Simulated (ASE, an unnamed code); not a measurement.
## Gaps and forces of twisted 1T-ZrS2 monolayer on bilayer, 7.34° (549 atoms) up the ladder of functionals

Aim: see how levels and forces of twisted 1T-ZrS2 monolayer on bilayer, 7.34° (549 atoms) change from semilocal to hybrid functionals, and at what cost.

Program: the unnamed code. Level of theory: Kohn-Sham DFT, PBE+D4, PAW (set soft_2), plane waves. Results are calculated unless marked as measured.

This is a report of a sequence of runs, with most program output left out.

### 1. The starting structure

The cell holds 549 atoms: 183 Zr and 366 S. Its edges and angles: a = 28.585 Å, b = 28.586 Å, c = 29.160 Å, α = 90.0°, β = 90.0°, γ = 120.0°. It derives from ZrS2 (1T-ZrS2). 1T-ZrS2 (a = 3.66 Å) under 1T-ZrS2 (a = 3.66 Å), monolayer on bilayer, commensurate cell of 61 unit cells a layer, twist 7.34 deg; facing planes 3.22, 3.18 Å apart; 14 Å of vacuum; layers as built, displaced by a Gaussian of 0.01 Å. Regions: layer 1, 183 atoms (61 Zr and 122 S); layer 2, 183 atoms (61 Zr and 122 S); layer 3, 183 atoms (61 Zr and 122 S). Vacuum lies along c.

Limits known from the start: Beside vacuum, support functions can miss their usual error bounds without a warning. The Brillouin zone is sampled at Γ only, in a cell whose shortest periodic width is 25 Å.

### 2. Plane-wave single point

The first run fixes the reference, at a cutoff of 420 eV.

File input.yaml:

```yaml
crystal:
  lattice:
    - [28.5855, 0.0, 0.0]
    - [-14.29275, 24.75577, 0.0]
    - [0.0, 0.0, 29.16]
  atoms:
    - { symbol: Zr, position: [0.01642, 0.7875, 0.29022] }
    - { symbol: S, position: [0.08851, 0.86396, 0.33998] }
    - { symbol: S, position: [0.09271, 0.79206, 0.24011] }
    - { symbol: Zr, position: [0.08174, 0.93469, 0.29064] }
    - { symbol: S, position: [0.15289, 0.01083, 0.34026] }
    - { symbol: S, position: [0.15837, 0.93954, 0.24032] }
    - { symbol: Zr, position: [0.0324, 0.57376, 0.29031] }
    - { symbol: S, position: [0.10342, 0.65024, 0.34004] }
    - { symbol: S, position: [0.10913, 0.57898, 0.24083] }
    - { symbol: Zr, position: [0.09865, 0.72151, 0.29011] }
    - { symbol: S, position: [0.16935, 0.79777, 0.33984] }
    - { symbol: S, position: [0.17507, 0.7266, 0.23985] }
    - { symbol: Zr, position: [0.1639, 0.86818, 0.29036] }
    - { symbol: S, position: [0.23495, 0.94546, 0.3406] }
    - { symbol: S, position: [0.24004, 0.87497, 0.23968] }
    - { symbol: Zr, position: [0.04901, 0.36103, 0.29069] }
    - { symbol: S, position: [0.12022, 0.4372, 0.33969] }
    - { symbol: S, position: [0.12583, 0.36616, 0.24] }
    - { symbol: Zr, position: [0.11394, 0.50708, 0.28994] }
    - { symbol: S, position: [0.18633, 0.58462, 0.33975] }
    - { symbol: S, position: [0.19179, 0.51355, 0.24014] }
    - { symbol: Zr, position: [0.18075, 0.65557, 0.29044] }
    - { symbol: S, position: [0.2514, 0.73209, 0.34002] }
    - { symbol: S, position: [0.25584, 0.66042, 0.24061] }
    - { symbol: Zr, position: [0.24494, 0.80184, 0.29007] }
    - { symbol: S, position: [0.31684, 0.87997, 0.33986] }
    - { symbol: S, position: [0.32296, 0.80873, 0.23988] }
    - { symbol: Zr, position: [0.31187, 0.95078, 0.2903] }
    - { symbol: S, position: [0.38213, 0.02701, 0.34057] }
    - { symbol: S, position: [0.3882, 0.95646, 0.23992] }
    - { symbol: Zr, position: [0.99981, 0.9992, 0.29037] }
    - { symbol: S, position: [0.07172, 0.07708, 0.33993] }
    [... 511 atom lines left out ...]
    - { symbol: Zr, position: [0.95137, 0.3117, 0.70953] }
    - { symbol: S, position: [0.02747, 0.38241, 0.75933] }
    - { symbol: S, position: [0.02135, 0.30533, 0.6595] }
    - { symbol: Zr, position: [0.93421, 0.08175, 0.70951] }
    - { symbol: S, position: [0.01026, 0.15209, 0.75967] }
    - { symbol: S, position: [0.00534, 0.07646, 0.66023] }
kpoints:
  mp_grid: { grid: [1, 1, 1] }
hamiltonian:
  xc: pbe
  dispersion: d4
scf:
  occupations: { method: fixed }
output:
  forces: true
  populations: true
  dos:
    method: { smearing: { sigma: 0.08 } }
    de: 0.1
    projected: { site_lists: { S: [S], Zr: [Zr] } }
  eigenvalues: true
  write_density: true
  write_potential: true
  volumetric_format: npy
```

Run with:

```bash
dft run input.yaml --threads 32 --pin off --max-ram 143360MiB --backend cuda --events-out ev --progress --plain --runs-dir out
```

The job ended after 35 s (1 × NVIDIA GB200 with 32 threads of Arm Neoverse V2, shared host; peak memory 12 GiB; 2 min of CPU time).

That memory is the host's; the program planned up to 119 GiB on the GPU. Forces of this run were stored rounded, and per-atom blocks of the log weren't kept.

Read from the output:

```yaml
free_energy: -1096782.3983 eV
free_energy_per_atom: -1997.7821 eV/atom
scf_cycles: 10
r_m_s_force_component: 0.1143 eV/Å
longest_force: 0.4629 eV/Å
fermi_energy: 1.666 eV
spacing_of_highest_filled_and_lowest_empty_level: 1.03 eV
potential_in_mid_vacuum_over_the_fermi_level: 6.41 eV
potential_4p5_a_over_the_upper_face: 6.41 eV
potential_4p5_a_under_the_lower_face: 6.409 eV
spilling_of_the_projection: 0.005629
```

The r.m.s. force component of 0.11 eV/Å sets the scale for the differences below.

### 3. Functional r2SCAN+D4 (500 eV)

The meta-GGA r2SCAN uses the kinetic energy density as well as the density and its gradient. Besides, the parameters of the dispersion term change with the functional and the cutoff goes from 420 to 500 eV.

This step: Kohn-Sham DFT, r2SCAN+D4, PAW (set soft_2), plane waves (unnamed code).

input.yaml: that of step 2 with these lines changed.

```diff
@@ -10,3 +10,3 @@
 hamiltonian:
-  xc: pbe
+  xc: r2scan
   dispersion: d4
@@ -22,4 +22 @@
   eigenvalues: true
-  write_density: true
-  write_potential: true
-  volumetric_format: npy
```

It took 50 s on 1 × NVIDIA GB200 with 32 threads; peak memory 16 GiB.

That memory is the host's; the program planned up to 158 GiB on the GPU.

Forces differ from the reference by 34 meV/Å r.m.s., 30 % of their size; the gap by +0.32 eV. It took 50 s and 11 cycles; the reference's time can't be set against it, since the two runs asked for unlike analyses.

### 4. Functional LDA (no dispersion)

LDA has no gradient correction and tends to overbind. Besides, the dispersion term is dropped.

This step: Kohn-Sham DFT, LDA, PAW (set soft_2), plane waves (unnamed code).

input.yaml: that of step 3 with these lines changed.

```diff
@@ -10,4 +10,3 @@
 hamiltonian:
-  xc: r2scan
-  dispersion: d4
+  xc: lda
 scf:
```

The job ended after 31 s (1 × NVIDIA GB200 with 32 threads; peak memory 12 GiB).

That memory is the host's; the program planned up to 120 GiB on the GPU.

Keys that differ from the reference: hamiltonian.dispersion removed and hamiltonian.xc = "lda".

Forces differ from the reference by 171 meV/Å r.m.s., 149 % of their size; the gap by -0.12 eV.

### 5. Functional HSE06+D4, support functions

HSE06 mixes in a quarter of exact exchange at short range, which counters self-interaction, at a higher cost. Besides, the parameters of the dispersion term change with the functional and the basis becomes support functions.

This step: Kohn-Sham DFT, HSE06+D4, PAW (set soft_2), localised support functions (medium) (unnamed code).

input.yaml, the sections that differ from step 4:

```yaml
hamiltonian:
  xc: hse06
  dispersion: d4
scf:
  occupations: { method: fixed }
  eigensolver: { kind: { support_functions: { accuracy: medium } } }
  mixing: { beta: 0.2 }
  max_iter: 150
output:
  forces: true
  populations: true
  dos:
    method: { smearing: { sigma: 0.08 } }
    de: 0.1
    projected: { site_lists: { S: [S], Zr: [Zr] } }
# crystal, kpoints: as in step 4
```

Elapsed: 1.9 min, on 1 × NVIDIA GB200 with 32 threads; peak memory 11 GiB; 3.4 min of CPU time.

That memory is the host's; the program planned up to 52.8 GiB on the GPU.

The program notes that the band table was not solved further than the SCF left it and it switched symmetry off.

Keys that differ from the reference: hamiltonian.xc = "hse06", support_functions.accuracy = "medium", scf.max_iter = 150 and scf.mixing.beta = 0.2.

Forces differ from the reference by 103 meV/Å r.m.s., 90 % of their size; the gap by +0.79 eV. It took 1.9 min and 23 cycles; the reference's time can't be set against it, since the two runs asked for unlike analyses.

### 6. Functional PBEsol+D4

PBEsol restores the gradient expansion of exchange for slowly varying densities and usually gives shorter bonds in solids than PBE. Besides, the parameters of the dispersion term change with the functional.

This step: Kohn-Sham DFT, PBEsol+D4, PAW (set soft_2), plane waves (unnamed code).

input.yaml, the sections that differ from step 5:

```yaml
hamiltonian:
  xc: pbesol
  dispersion: d4
scf:
  occupations: { method: fixed }
output:
  forces: true
  populations: true
  dos:
    method: { smearing: { sigma: 0.08 } }
    de: 0.1
    projected: { site_lists: { S: [S], Zr: [Zr] } }
  eigenvalues: true
# crystal, kpoints: as in step 5
```

Elapsed: 32 s, on 1 × NVIDIA GB200 with 32 threads; peak memory 12 GiB; 1.8 min of CPU time.

That memory is the host's; the program planned up to 119 GiB on the GPU.

Forces differ from the reference by 92 meV/Å r.m.s., 81 % of their size; the gap by -0.075 eV.

### 7. Functional PBE0+D4, support functions

PBE0 mixes in a quarter of exact exchange at all ranges. Besides, the parameters of the dispersion term change with the functional and the basis becomes support functions.

This step: Kohn-Sham DFT, PBE0+D4, PAW (set soft_2), localised support functions (medium) (unnamed code).

input.yaml, the sections that differ from step 6:

```yaml
hamiltonian:
  xc: pbe0
  dispersion: d4
scf:
  occupations: { method: fixed }
  eigensolver: { kind: { support_functions: { accuracy: medium } } }
  mixing: { beta: 0.2 }
  max_iter: 150
output:
  forces: true
  populations: true
  dos:
    method: { smearing: { sigma: 0.08 } }
    de: 0.1
    projected: { site_lists: { S: [S], Zr: [Zr] } }
# crystal, kpoints: as in step 6
```

Run time: 2.3 min. Hardware: 1 × NVIDIA GB200 with 32 threads; peak memory 11 GiB.

That memory is the host's; the program planned up to 55.5 GiB on the GPU.

Notices of the run: coarse exchange grid error.

Keys that differ from the reference: hamiltonian.xc = "pbe0", support_functions.accuracy = "medium", scf.max_iter = 150 and scf.mixing.beta = 0.2.

Forces differ from the reference by 105 meV/Å r.m.s., 92 % of their size; the gap by +1.5 eV. It took 2.3 min and 19 cycles; the reference's time can't be set against it, since the two runs asked for unlike analyses.

### 8. Cost against change

Each row is set against the plane-wave reference (Kohn-Sham DFT, PBE+D4, PAW (set soft_2), plane waves; r.m.s. force component 0.114 eV/Å). Times are for 1 × NVIDIA GB200 with 32 threads of Arm Neoverse V2, shared host. The reference's time includes grids, which some other runs skip.

| run | Δ force, r.m.s. (meV/Å) | share of r.m.s. force (%) | Δ gap (eV) | cycles | time | host memory (GiB) | planned on the GPU (GiB) |
| --- | --- | --- | --- | --- | --- | --- | --- |
| reference | - | - | - | 10 | 35 s | 12 | 119 |
| functional r2SCAN+D4 (500 eV) | 34.3 | 30.0 | 0.318 | 11 | 50 s | 16 | 158 |
| functional LDA (no dispersion) | 171 | 149 | -0.123 | 12 | 31 s | 12 | 120 |
| functional HSE06+D4, support functions | 103 | 90.5 | 0.788 | 23 | 1.9 min | 11 | 53 |
| functional PBEsol+D4 | 92.3 | 80.7 | -0.0753 | 12 | 32 s | 12 | 119 |
| functional PBE0+D4, support functions | 105 | 92.0 | 1.46 | 19 | 2.3 min | 11 | 56 |

### 9. What the reference run shows

With the settings judged, the reference run is read for its physics.

Length of the force by element:

| element | coordination | atoms | mean length of the force (eV/Å) | spread | least | most |
| --- | --- | --- | --- | --- | --- | --- |
| S | all | 366 | 0.162 | 0.0735 | 0.0141 | 0.458 |
| Zr | all | 183 | 0.215 | 0.0896 | 0.0541 | 0.463 |

Löwdin charges by element (they lack the spilled electrons, 0.045 e an atom on average):

| element | coordination | atoms | mean charge (e) | spread | least | most |
| --- | --- | --- | --- | --- | --- | --- |
| S | all | 366 | -0.335 | 0.0065 | -0.350 | -0.318 |
| Zr | all | 183 | 0.804 | 0.005 | 0.792 | 0.816 |

By region:

| region | atoms | mean length of the force (eV/Å) |
| --- | --- | --- |
| layer 1 | 183 | 0.174 |
| layer 2 | 183 | 0.181 |
| layer 3 | 183 | 0.185 |

States in the cell by windows of 1 eV, zero at the Fermi level; some projections on atomic orbitals stand beside the total:

| from (eV) | to (eV) | total | S p | Zr d | S s |
| --- | --- | --- | --- | --- | --- |
| -14 | -13 | 0.0 | 0.0 | 0.0 | 0.0 |
| -13 | -12 | 60.7 | 0.8 | 0.3 | 39.5 |
| -12 | -11 | 666.5 | 5.5 | 65.4 | 554.5 |
| -11 | -10 | 4.6 | 0.1 | 0.1 | 4.3 |
| -10 | -5 | 0.0 | 0.0 | 0.0 | 0.0 |
| -5 | -4 | 64.7 | 40.1 | 16.0 | 0.9 |
| -4 | -3 | 522.8 | 358.7 | 120.3 | 11.6 |
| -3 | -2 | 727.6 | 499.4 | 194.3 | 13.3 |
| -2 | -1 | 517.8 | 420.6 | 71.8 | 11.0 |
| -1 | 0 | 356.3 | 321.1 | 24.4 | 3.3 |
| 0 | 1 | 7.9 | 6.3 | 1.4 | 0.0 |
| 1 | 2 | 287.9 | 54.9 | 216.0 | 3.6 |
| 2 | 3 | 324.7 | 70.6 | 240.9 | 1.0 |

The curve was stored every 0.100 eV, coarse against its broadening of 0.08 eV, so these counts are rough.

With fixed occupations the program's Fermi level is the highest filled level; weight inside the gap is the broadening of levels at its edges.

The stored curve holds about 2927 of the 4392 electrons; the rest, give or take the few that broadening carries across the Fermi level, lie in deeper levels below its range.

Not all projections were asked for or kept, so they needn't add up to the total.

The levels nearest the highest filled one (over half full), pooled over k-points and spins:

| level less the highest filled one (eV) | occupation |
| --- | --- |
| -0.048 | 2 |
| -0.0458 | 2 |
| -0.0169 | 2 |
| -0.0148 | 2 |
| -0.0018 | 2 |
| 0 | 2 |
| 1.03 | 0 |
| 1.04 | 0 |
| 1.05 | 0 |
| 1.06 | 0 |
| 1.07 | 0 |
| 1.07 | 0 |

Planar average of the electrostatic potential energy along the normal, with the Fermi level as zero, after a running mean with a triangular window 4 Å wide at its base:

| height (Å) | potential energy (eV) |
| --- | --- |
| 0.0 | 6.41 |
| 0.9 | 6.41 |
| 1.6 | 6.41 |
| 2.5 | 6.41 |
| 3.4 | 6.40 |
| 4.1 | 6.35 |
| 5.0 | 5.65 |
| 5.8 | 3.09 |
| 6.6 | -0.67 |
| 7.4 | -5.48 |
| 8.3 | -8.14 |
| 9.2 | -6.72 |
| 9.9 | -3.33 |
| 10.8 | 1.37 |
| 11.7 | 2.82 |
| 12.4 | 0.85 |
| 13.3 | -3.99 |
| 14.1 | -7.57 |
| 14.9 | -7.98 |
| 15.7 | -4.93 |
| 16.6 | -0.13 |
| 17.4 | 2.47 |
| 18.2 | 1.82 |
| 19.1 | -2.51 |
| 19.8 | -6.15 |
| 20.7 | -8.21 |
| 21.6 | -6.11 |
| 22.5 | -1.54 |
| 23.2 | 2.46 |
| 24.1 | 5.37 |
| 24.9 | 6.32 |
| 25.7 | 6.40 |
| 26.5 | 6.41 |
| 27.4 | 6.41 |
| 28.1 | 6.41 |
| 29.0 | 6.41 |

Mean Löwdin charges: S -0.33, Zr +0.80 e (they miss 0.56 % of the electrons, so they add up to more than the cell's charge). The largest share in the top eV of filled states is S p (91 % of the projected weight), and in the lowest eV of empty states Zr d (78 % of the projected weight). The potential stands 6.41 eV above the highest filled level over the upper face and 6.41 eV under the lower one, a reading of the ionisation potential at this level.

### 10. Distances and neighbours

These statistics describe the geometry on which the runs were made.

Normalised to the volume that the atoms fill. Pair distribution functions g(r), in bins of 0.1 Å:

| r (Å) | total | S-S | S-Zr | Zr-Zr |
| --- | --- | --- | --- | --- |
| 2.45 | 0.00 | 0.00 | 0.00 | 0.00 |
| 2.55 | 10.60 | 0.00 | 23.80 | 0.00 |
| 2.65 | 0.11 | 0.00 | 0.25 | 0.00 |
| 2.75 | 0.00 | 0.00 | 0.00 | 0.00 |
| 2.85 | 0.00 | 0.00 | 0.00 | 0.00 |
| 2.95 | 0.00 | 0.00 | 0.00 | 0.00 |
| 3.05 | 0.00 | 0.00 | 0.00 | 0.00 |
| 3.15 | 0.02 | 0.04 | 0.00 | 0.00 |
| 3.25 | 0.06 | 0.12 | 0.00 | 0.00 |
| 3.35 | 0.09 | 0.19 | 0.00 | 0.00 |
| 3.45 | 0.05 | 0.11 | 0.00 | 0.00 |
| 3.55 | 1.06 | 2.38 | 0.00 | 0.00 |
| 3.65 | 9.66 | 15.80 | 0.00 | 23.70 |
| 3.75 | 0.05 | 0.12 | 0.00 | 0.00 |
| 3.85 | 0.86 | 1.93 | 0.00 | 0.00 |
| 3.95 | 0.07 | 0.17 | 0.00 | 0.00 |
| 4.05 | 0.03 | 0.08 | 0.00 | 0.00 |
| 4.15 | 0.05 | 0.12 | 0.00 | 0.00 |
| 4.25 | 0.06 | 0.13 | 0.00 | 0.00 |
| 4.35 | 0.03 | 0.07 | 0.00 | 0.00 |
| 4.45 | 3.51 | 0.15 | 7.76 | 0.00 |
| 4.55 | 0.12 | 0.09 | 0.18 | 0.00 |
| 4.65 | 0.42 | 0.07 | 0.88 | 0.00 |
| 4.75 | 0.19 | 0.15 | 0.26 | 0.00 |
| 4.85 | 0.10 | 0.04 | 0.17 | 0.00 |
| 4.95 | 0.14 | 0.12 | 0.18 | 0.00 |
| 5.05 | 0.15 | 0.12 | 0.21 | 0.00 |
| 5.15 | 1.45 | 3.09 | 0.16 | 0.00 |
| 5.25 | 0.17 | 0.20 | 0.19 | 0.00 |
| 5.35 | 0.50 | 0.93 | 0.19 | 0.00 |
| 5.45 | 0.12 | 0.07 | 0.20 | 0.00 |
| 5.55 | 0.11 | 0.07 | 0.18 | 0.00 |
| 5.65 | 0.12 | 0.11 | 0.17 | 0.00 |
| 5.75 | 4.10 | 0.08 | 9.16 | 0.00 |
| 5.85 | 0.34 | 0.07 | 0.69 | 0.00 |
| 5.95 | 1.44 | 0.07 | 3.18 | 0.00 |
| 6.05 | 0.10 | 0.12 | 0.11 | 0.00 |
| 6.15 | 0.21 | 0.21 | 0.20 | 0.32 |
| 6.25 | 0.72 | 1.39 | 0.16 | 0.31 |
| 6.35 | 4.07 | 7.00 | 0.10 | 8.22 |
| 6.45 | 1.38 | 2.37 | 0.20 | 2.09 |
| 6.55 | 0.43 | 0.62 | 0.11 | 0.98 |
| 6.65 | 0.18 | 0.19 | 0.14 | 0.33 |
| 6.75 | 0.20 | 0.23 | 0.16 | 0.25 |

Bonds by pair of elements; cutoffs follow the first minimum of g(r), held within bounds set by covalent radii, and pairs that aren't listed don't count as bonded:

| pair A-B | cutoff (Å) | bonds | mean length (Å) | spread (Å) | shortest (Å) | B about A | A about B |
| --- | --- | --- | --- | --- | --- | --- | --- |
| S-Zr | 3.28 | 1098 | 2.57 | 0.014 | 2.53 | 3 | 6 |

How many atoms have how many bonded neighbours:

| element | mean | 3 | 6 |
| --- | --- | --- | --- |
| S | 3 | 366 | 0 |
| Zr | 6 | 0 | 183 |

First main peaks of g(r), for some of the pairs, lie near 3.64 Å (S-S), 2.57 Å (S-Zr) and 3.66 Å (Zr-Zr). With the cutoffs above, all S atoms have 3 and all Zr atoms have 6 bonded neighbours.

Local excerpt of 13 atoms (numbers count through the whole input) about Zr25, which bears the longest force; x, y, z are measured from there.

| atom | x | y | z | distance (Å) | bonds | Löwdin charge (e) | Fx | Fy | Fz (eV/Å) |
| --- | --- | --- | --- | --- | --- | --- | --- | --- | --- |
| Zr25 | 0.00 | 0.00 | 0.00 | 0.00 | 6 | 0.81 | 0.111 | 0.412 | -0.180 |
| S12 | -0.92 | -1.86 | -1.46 | 2.54 | 3 | -0.33 | -0.028 | -0.010 | 0.098 |
| S23 | 1.18 | -1.73 | 1.46 | 2.55 | 3 | -0.32 | -0.048 | 0.047 | 0.064 |
| S11 | -2.10 | -0.10 | 1.45 | 2.56 | 3 | -0.32 | 0.088 | -0.076 | 0.096 |
| S27 | 2.13 | 0.17 | -1.46 | 2.59 | 3 | -0.34 | -0.126 | -0.024 | 0.161 |
| S26 | 0.94 | 1.93 | 1.45 | 2.59 | 3 | -0.34 | 0.028 | -0.105 | -0.072 |
| S15 | -1.19 | 1.81 | -1.47 | 2.62 | 3 | -0.34 | 0.169 | -0.135 | 0.245 |
| Zr10 | -3.03 | -1.99 | 0.00 | 3.63 | 6 | 0.81 | -0.196 | -0.160 | -0.022 |
| Zr22 | 0.26 | -3.62 | 0.01 | 3.63 | 6 | 0.80 | -0.159 | -0.171 | 0.014 |
| Zr46 | 3.29 | -1.58 | 0.01 | 3.65 | 6 | 0.81 | 0.151 | -0.020 | -0.018 |
| Zr13 | -3.26 | 1.64 | 0.01 | 3.65 | 6 | 0.80 | -0.001 | 0.269 | -0.154 |
| Zr49 | 3.05 | 2.07 | 0.00 | 3.69 | 6 | 0.81 | 0.062 | -0.040 | 0.020 |
| Zr28 | -0.22 | 3.69 | 0.01 | 3.69 | 6 | 0.81 | -0.192 | -0.050 | -0.098 |

The column of bonds counts only the pairs S-Zr within 3.28 Å; other neighbours, such as metal atoms beside each other in a compound, aren't counted, and periodic images can show an atom twice.

### 11. Results

| Quantity | Value |
| --- | --- |
| free energy per atom | -1997.7821 eV/atom |
| r.m.s. force component | 0.1143 eV/Å |
| gap (highest filled to lowest empty level) | 1.03 eV |
| potential in mid-vacuum, over the Fermi level | 6.41 eV |
| wall time of the 6 DFT runs | 6.6 min |

In order of size, the gap is 0.907 eV (LDA), 0.954 eV (PBEsol), 1.03 eV (PBE), 1.35 eV (r2SCAN), 1.82 eV (HSE06, in support functions) and 2.49 eV (PBE0, in support functions). Among the changes of functional, dispersion, potentials or spin set against this reference that can be judged, functional LDA (no dispersion) moves the forces most, by 171 meV/Å r.m.s. (149 %). Left aside here: functional HSE06+D4, support functions (103 meV/Å) and functional PBE0+D4, support functions (105 meV/Å). The gap changes by +0.79 eV with HSE06 (besides, the parameters of the dispersion term change with the functional and the basis becomes support functions).

Between filled and empty levels lie 1.03 eV (at Γ alone); a semilocal functional tends to put such gaps too low. The potential stands 6.41 eV above the highest filled level over the upper face and 6.41 eV under the lower one, a reading of the ionisation potential at this level. With the cutoffs above, all S atoms have 3 and all Zr atoms have 6 bonded neighbours.

Caveats: The geometry was built by rule, was displaced at random and isn't relaxed at this level: its force components are 0.11 eV/Å r.m.s.

[Logs are printed without paths, hosts, clocks, repeated set-up lines and the standing remarks that a program may print on its own settings, such as how far it seeks lower states.]

[Hosts, paths, dates, database ids (printed as entryN), source tags and the programs' standing remarks are cut or masked in the printed files.]
